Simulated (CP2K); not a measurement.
# Core excitations of pyrimidine, part 2 of 2

Where do the core excitations of pyrimidine lie (C K edge), and which settings decide that?

CP2K 2026.2; core excitations of pyrimidine by linear-response TDDFT with core-valence separation.

So far. Step 2 (Relaxing the start structure): The optimisation converged. Bond lengths (Å): C1–C2 1.395, C1–C6 1.395, C2–N3 1.344, N3–C4 1.344, C4–N5 1.344, N5–C6 1.345, C–H 1.089 to 1.093.

### 4. GW2X correction, C K edge

Level of this step: core excitations by linear-response TDDFT with core-valence separation, all-electron GAPW, PBEh(45%), GW2X correction of the core level (CP2K).

Changed: GW2X switched on. The orbitals of the earlier run with this functional and basis are copied in, so most of the SCF is skipped.

Contents of run.inp:

```
&GLOBAL
  PROJECT mol
  RUN_TYPE ENERGY
  PRINT_LEVEL LOW
  PREFERRED_DIAG_LIBRARY SCALAPACK
&END GLOBAL
&FORCE_EVAL
  &DFT
    BASIS_SET_FILE_NAME EMSL_BASIS_SETS
    POTENTIAL_FILE_NAME POTENTIAL
    AUTO_BASIS RI_XAS MEDIUM
    CHARGE 0
    &MGRID
      CUTOFF 300
      REL_CUTOFF 50
      NGRIDS 5
    &END MGRID
    &QS
      METHOD GAPW
    &END QS
    &POISSON
      PERIODIC NONE
      PSOLVER WAVELET
    &END POISSON
    &SCF
      SCF_GUESS RESTART
      EPS_SCF 1.0E-07
      MAX_SCF 60
    &END SCF
    &XC
      &XC_FUNCTIONAL
        &HYB_GGA_XC_PBEH
          _BETA 0.45
        &END HYB_GGA_XC_PBEH
      &END XC_FUNCTIONAL
      &HF
        FRACTION 0.45
        &MEMORY
          MAX_MEMORY 6000
        &END MEMORY
      &END HF
    &END XC
    &XAS_TDP
      &DONOR_STATES
        DEFINE_EXCITED BY_INDEX
        ATOM_LIST 1 2 4
        STATE_TYPES 1s 1s 1s
        N_SEARCH 6
        LOCALIZE
      &END DONOR_STATES
      TAMM_DANCOFF T
      N_EXCITED 30
      GRID C 150 200
      &KERNEL
        RI_REGION 3
        &XC_FUNCTIONAL
          &HYB_GGA_XC_PBEH
            _BETA 0.45
          &END HYB_GGA_XC_PBEH
        &END XC_FUNCTIONAL
        &EXACT_EXCHANGE
          FRACTION 0.45
        &END EXACT_EXCHANGE
      &END KERNEL
      &GW2X
      &END GW2X
    &END XAS_TDP
    &LOCALIZE
    &END LOCALIZE
  &END DFT
  &SUBSYS
    &CELL
      ABC 13 13 13
      PERIODIC NONE
    &END CELL
    &TOPOLOGY
      &CENTER_COORDINATES
      &END CENTER_COORDINATES
    &END TOPOLOGY
    &COORD
      C    -1.139485    0.081126    0.000788
      C    -0.494744   -1.155341   -0.039806
      N     0.844312   -1.267182   -0.042642
      C     1.523458   -0.108316   -0.001551
      N     1.016705    1.135180    0.043354
      C    -0.325568    1.213509    0.041990
      H    -2.225747    0.158982    0.000015
      H    -1.059858   -2.090239   -0.072004
      H     2.613680   -0.186573   -0.005260
      H    -0.752753    2.218854    0.075116
    &END COORD
    &KIND C
      BASIS_SET aug-cc-pVDZ
      POTENTIAL ALL
    &END KIND
    &KIND N
      BASIS_SET aug-cc-pVDZ
      POTENTIAL ALL
    &END KIND
    &KIND H
      BASIS_SET aug-cc-pVDZ
      POTENTIAL ALL
    &END KIND
  &END SUBSYS
&END FORCE_EVAL
```

On the command line:

```
OMP_NUM_THREADS=4 cp2k.psmp -i run.inp -o run.out
```

Numbers of over 12 decimals in the logs are rounded to 6 here.

Output:

```text
 [... SCF ...]
 Total energy:                                              -264.064412
 [...]
  # Start of calculations for donor state of type 1s for atom   2 of kind C
    The following localized MO(s) have been associated with the donor state(s)
    based on the overlap with the components of a minimal STO basis:
                                             Spin   MO index     overlap(sum)
                                                1          5          0.98739
    The next best overlap for spin 1 is 0.00000 for MO with index    1
    Mulliken population analysis retricted to the associated MO(s) yields:
                                                  Spin  MO index     charge
                                                     1         5      0.987
    - GW2X correction for donor MO with spin  1 and MO index    5:
                             iteration                convergence (eV)
                                     1                       11.161537
                                     2                        2.015604
                                     3                        0.025890
                                     4                        0.000004
      Final GW2X shift for this donor MO (eV):   5.899119
    Calculations done:
    First singlet XAS excitation energy (eV):                287.404547
    Ionization potentials for XPS (GW2X):                    293.612532
  # Start of calculations for donor state of type 1s for atom   4 of kind C
    The following localized MO(s) have been associated with the donor state(s)
    based on the overlap with the components of a minimal STO basis:
                                             Spin   MO index     overlap(sum)
                                                1          3          1.00060
    The next best overlap for spin 1 is 0.00000 for MO with index    1
    Mulliken population analysis retricted to the associated MO(s) yields:
                                                  Spin  MO index     charge
                                                     1         3      1.001
    - GW2X correction for donor MO with spin  1 and MO index    3:
                             iteration                convergence (eV)
[...]
Final GW2X shift for this donor MO (eV):   5.735863
    Calculations done:
    First singlet XAS excitation energy (eV):                287.721017
    Ionization potentials for XPS (GW2X):                    293.801199
  # Computing the RI 3-center Exchange integrals for batch    2(/   2) of 1 atoms of kind: C
  # Start of calculations for donor state of type 1s for atom   1 of kind C
    The following localized MO(s) have been associated with the donor state(s)
    based on the overlap with the components of a minimal STO basis:
                                             Spin   MO index     overlap(sum)
                                                1          6          0.98397
    The next best overlap for spin 1 is 0.00000 for MO with index    1
    Mulliken population analysis retricted to the associated MO(s) yields:
                                                  Spin  MO index     charge
                                                     1         6      0.983
    - GW2X correction for donor MO with spin  1 and MO index    6:
                             iteration                convergence (eV)
[...]
3                        0.027309
                                     4                        0.000004
      Final GW2X shift for this donor MO (eV):   5.820252
    Calculations done:
    First singlet XAS excitation energy (eV):                287.282087
    Ionization potentials for XPS (GW2X):                    292.528590
  !===========================================================================!
  !     End of TDDFPT driven X-rays absorption spectroscopy calculations      !
  !===========================================================================!
 ENERGY| Total FORCE_EVAL ( QS ) energy [hartree]           -262.710217
```

Wall time 17 s (4 threads of Arm Neoverse V2, shared host); peak memory 2 GiB.

The closing ENERGY line (-262.710 Ha) differs from the SCF total energy (-264.064 Ha); it is printed after the GW2X step and isn't used here.

Against PBEh(45%) in aug-cc-pVDZ, the leading lines move by +5.82 eV (C1, to 287.28), +5.90 eV (C2, to 287.40) and +5.73 eV (C4, to 287.72).

```csv
atom,GW2X shift (eV),core ionisation energy (eV),leading line (eV),term value (eV)
C1,5.82,292.53,287.28,5.25
C2,5.90,293.61,287.40,6.21
C4,5.74,293.80,287.72,6.08
```

### 5. Another functional, C K edge

Changed: functional from PBEh(45%) to PBE0.

Contents of run.inp:

```
&GLOBAL
  PROJECT mol
  RUN_TYPE ENERGY
  PRINT_LEVEL LOW
  PREFERRED_DIAG_LIBRARY SCALAPACK
&END GLOBAL
&FORCE_EVAL
  &DFT
    BASIS_SET_FILE_NAME EMSL_BASIS_SETS
    POTENTIAL_FILE_NAME POTENTIAL
    AUTO_BASIS RI_XAS MEDIUM
    CHARGE 0
    &MGRID
      CUTOFF 300
      REL_CUTOFF 50
      NGRIDS 5
    &END MGRID
    &QS
      METHOD GAPW
    &END QS
    &POISSON
      PERIODIC NONE
      PSOLVER WAVELET
    &END POISSON
    &SCF
      SCF_GUESS ATOMIC
      EPS_SCF 1.0E-07
      MAX_SCF 60
    &END SCF
    &XC
      &XC_FUNCTIONAL
        &HYB_GGA_XC_PBEH
        &END HYB_GGA_XC_PBEH
      &END XC_FUNCTIONAL
      &HF
        FRACTION 0.25
        &MEMORY
          MAX_MEMORY 6000
        &END MEMORY
      &END HF
    &END XC
    &XAS_TDP
      &DONOR_STATES
        DEFINE_EXCITED BY_INDEX
        ATOM_LIST 1 2 4
        STATE_TYPES 1s 1s 1s
        N_SEARCH 6
        LOCALIZE
      &END DONOR_STATES
      TAMM_DANCOFF T
      N_EXCITED 30
      GRID C 150 200
      &KERNEL
        RI_REGION 3
        &XC_FUNCTIONAL
          &HYB_GGA_XC_PBEH
          &END HYB_GGA_XC_PBEH
        &END XC_FUNCTIONAL
        &EXACT_EXCHANGE
          FRACTION 0.25
        &END EXACT_EXCHANGE
      &END KERNEL
    &END XAS_TDP
    &LOCALIZE
    &END LOCALIZE
  &END DFT
  &SUBSYS
    &CELL
      ABC 13 13 13
      PERIODIC NONE
    &END CELL
    &TOPOLOGY
      &CENTER_COORDINATES
      &END CENTER_COORDINATES
    &END TOPOLOGY
    &COORD
      C    -1.139485    0.081126    0.000788
      C    -0.494744   -1.155341   -0.039806
      N     0.844312   -1.267182   -0.042642
      C     1.523458   -0.108316   -0.001551
      N     1.016705    1.135180    0.043354
      C    -0.325568    1.213509    0.041990
      H    -2.225747    0.158982    0.000015
      H    -1.059858   -2.090239   -0.072004
      H     2.613680   -0.186573   -0.005260
      H    -0.752753    2.218854    0.075116
    &END COORD
    &KIND C
      BASIS_SET aug-cc-pVDZ
      POTENTIAL ALL
    &END KIND
    &KIND N
      BASIS_SET aug-cc-pVDZ
      POTENTIAL ALL
    &END KIND
    &KIND H
      BASIS_SET aug-cc-pVDZ
      POTENTIAL ALL
    &END KIND
  &END SUBSYS
&END FORCE_EVAL
```

Output:

```text
 [... SCF ...]
 Total energy:                                              -264.049723
 [...]
  # Start of calculations for donor state of type 1s for atom   2 of kind C
    The following localized MO(s) have been associated with the donor state(s)
    based on the overlap with the components of a minimal STO basis:
                                             Spin   MO index     overlap(sum)
                                                1          5          0.98482
[...]
Mulliken population analysis retricted to the associated MO(s) yields:
                                                  Spin  MO index     charge
                                                     1         6      0.979
    Calculations done:
    First singlet XAS excitation energy (eV):                275.776909
  !===========================================================================!
  !     End of TDDFPT driven X-rays absorption spectroscopy calculations      !
  !===========================================================================!
 ENERGY| Total FORCE_EVAL ( QS ) energy [hartree]           -264.049723
```

Run time: 40 s. Hardware: 4 threads; peak memory 2 GiB; 1.8 min of CPU time.

Against PBEh(45%) in aug-cc-pVDZ, the leading lines move by -5.68 eV (C1, to 275.78), -5.43 eV (C2, to 276.07) and -5.33 eV (C4, to 276.66); the strength of C1's goes from 0.0498 to 0.0369. The next line of C1 over the strength cut lies 2.22 eV higher, against 2.99.

### 6. Another basis, C K edge

Changed: basis from aug-cc-pVDZ to pc-1.

Contents of run.inp:

```
&GLOBAL
  PROJECT mol
  RUN_TYPE ENERGY
  PRINT_LEVEL LOW
  PREFERRED_DIAG_LIBRARY SCALAPACK
&END GLOBAL
&FORCE_EVAL
  &DFT
    BASIS_SET_FILE_NAME EMSL_BASIS_SETS
    POTENTIAL_FILE_NAME POTENTIAL
    AUTO_BASIS RI_XAS MEDIUM
    CHARGE 0
    &MGRID
      CUTOFF 300
      REL_CUTOFF 50
      NGRIDS 5
    &END MGRID
    &QS
      METHOD GAPW
    &END QS
    &POISSON
      PERIODIC NONE
      PSOLVER WAVELET
    &END POISSON
    &SCF
      SCF_GUESS ATOMIC
      EPS_SCF 1.0E-07
      MAX_SCF 60
    &END SCF
    &XC
      &XC_FUNCTIONAL
        &HYB_GGA_XC_PBEH
          _BETA 0.45
        &END HYB_GGA_XC_PBEH
      &END XC_FUNCTIONAL
      &HF
        FRACTION 0.45
        &MEMORY
          MAX_MEMORY 6000
        &END MEMORY
      &END HF
    &END XC
    &XAS_TDP
      &DONOR_STATES
        DEFINE_EXCITED BY_INDEX
        ATOM_LIST 1 2 4
        STATE_TYPES 1s 1s 1s
        N_SEARCH 6
        LOCALIZE
      &END DONOR_STATES
      TAMM_DANCOFF T
      N_EXCITED 30
      GRID C 150 200
      &KERNEL
        RI_REGION 3
        &XC_FUNCTIONAL
          &HYB_GGA_XC_PBEH
            _BETA 0.45
          &END HYB_GGA_XC_PBEH
        &END XC_FUNCTIONAL
        &EXACT_EXCHANGE
          FRACTION 0.45
        &END EXACT_EXCHANGE
      &END KERNEL
    &END XAS_TDP
    &LOCALIZE
    &END LOCALIZE
  &END DFT
  &SUBSYS
    &CELL
      ABC 13 13 13
      PERIODIC NONE
    &END CELL
    &TOPOLOGY
      &CENTER_COORDINATES
      &END CENTER_COORDINATES
    &END TOPOLOGY
    &COORD
      C    -1.139485    0.081126    0.000788
      C    -0.494744   -1.155341   -0.039806
      N     0.844312   -1.267182   -0.042642
      C     1.523458   -0.108316   -0.001551
      N     1.016705    1.135180    0.043354
      C    -0.325568    1.213509    0.041990
      H    -2.225747    0.158982    0.000015
      H    -1.059858   -2.090239   -0.072004
      H     2.613680   -0.186573   -0.005260
      H    -0.752753    2.218854    0.075116
    &END COORD
    &KIND C
      BASIS_SET pc-1
      POTENTIAL ALL
    &END KIND
    &KIND N
      BASIS_SET pc-1
      POTENTIAL ALL
    &END KIND
    &KIND H
      BASIS_SET pc-1
      POTENTIAL ALL
    &END KIND
  &END SUBSYS
&END FORCE_EVAL
```

Output:

```text
 [... SCF ...]
 Total energy:                                              -263.970039
 [...]
  # Start of calculations for donor state of type 1s for atom   2 of kind C
    The following localized MO(s) have been associated with the donor state(s)
    based on the overlap with the components of a minimal STO basis:
                                             Spin   MO index     overlap(sum)
                                                1          5          0.99857
[...]
Mulliken population analysis retricted to the associated MO(s) yields:
                                                  Spin  MO index     charge
                                                     1         6      0.998
    Calculations done:
    First singlet XAS excitation energy (eV):                281.093442
  !===========================================================================!
  !     End of TDDFPT driven X-rays absorption spectroscopy calculations      !
  !===========================================================================!
 ENERGY| Total FORCE_EVAL ( QS ) energy [hartree]           -263.970039
```

Run time: 27 s. Hardware: 4 threads; peak memory 1.4 GiB; 61 s of CPU time.

Against PBEh(45%) in aug-cc-pVDZ, the leading lines move by -0.37 eV (C1, to 281.09), -0.33 eV (C2, to 281.17) and -0.30 eV (C4, to 281.69); the strength of C1's goes from 0.0498 to 0.0528. The next line of C1 over the strength cut lies 3.71 eV higher, against 2.99.

```csv
atom,energy (eV),states,"strength, one atom"
C1 (bonded to 2 C and H),281.09,1,0.0528
,284.80,1,0.0223
,287.13,1,0.0021
,287.29,1,0.0118
"C2 (bonded to C, N and H), 2 alike",281.17,1,0.0630
,286.05,1,0.0234
,287.93,1,0.0024
,288.39,1,0.0075
C4 (bonded to 2 N and H),281.69,1,0.0657
,286.96,1,0.0273
,288.24,1,0.0028
,288.73,1,0.0062
```

### 7. The C K edge level by level

```csv
level,exact exchange (%),C1 (eV),C2 (eV),C4 (eV)
PBE0,25,275.78,276.07,276.66
PBEh(45%),45,281.46,281.50,281.99
PBEh(45%) + GW2X,45,287.28,287.40,287.72
```

Leading lines.

### 8. Results

```json
{
  "C 1s ionisation energy, PBEh(45%) + GW2X": "C1 292.53, C2 293.61 and C4 293.80 eV",
  "C K edge, leading lines, PBEh(45%) + GW2X": "C1 287.28 eV, C2 287.40 eV and C4 287.72 eV"
}
```

At the C K edge the leading line of C1 moves from 275.8 eV (PBE0) to 281.5 eV (PBEh(45%)); with GW2X it lies at 287.3 eV (PBEh(45%)). At PBEh(45%) + GW2X the leading lines run from C1 (bonded to 2 C and H) to C4 (bonded to 2 N and H) over 0.44 eV. Lines are vertical, at one geometry, with no vibrational structure. GW2X ionisation energies and lines can be off by 1 to 2 eV either way, and a good line position may hide errors that cancel. These values hold no scalar relativity, about 0.1 eV for C 1s. Rydberg lines, and the discretised continuum above threshold, depend on the basis and the box.

[Banner, clock and machine lines of the logs are left out without a mark of their own.]

[Logs are printed without paths, hosts, clocks, repeated set-up lines and the standing remarks that a program may print on its own settings, such as how far it seeks lower states.]

[Hosts, paths, dates, database ids (printed as entryN), source tags and the programs' standing remarks are cut or masked in the printed files.]
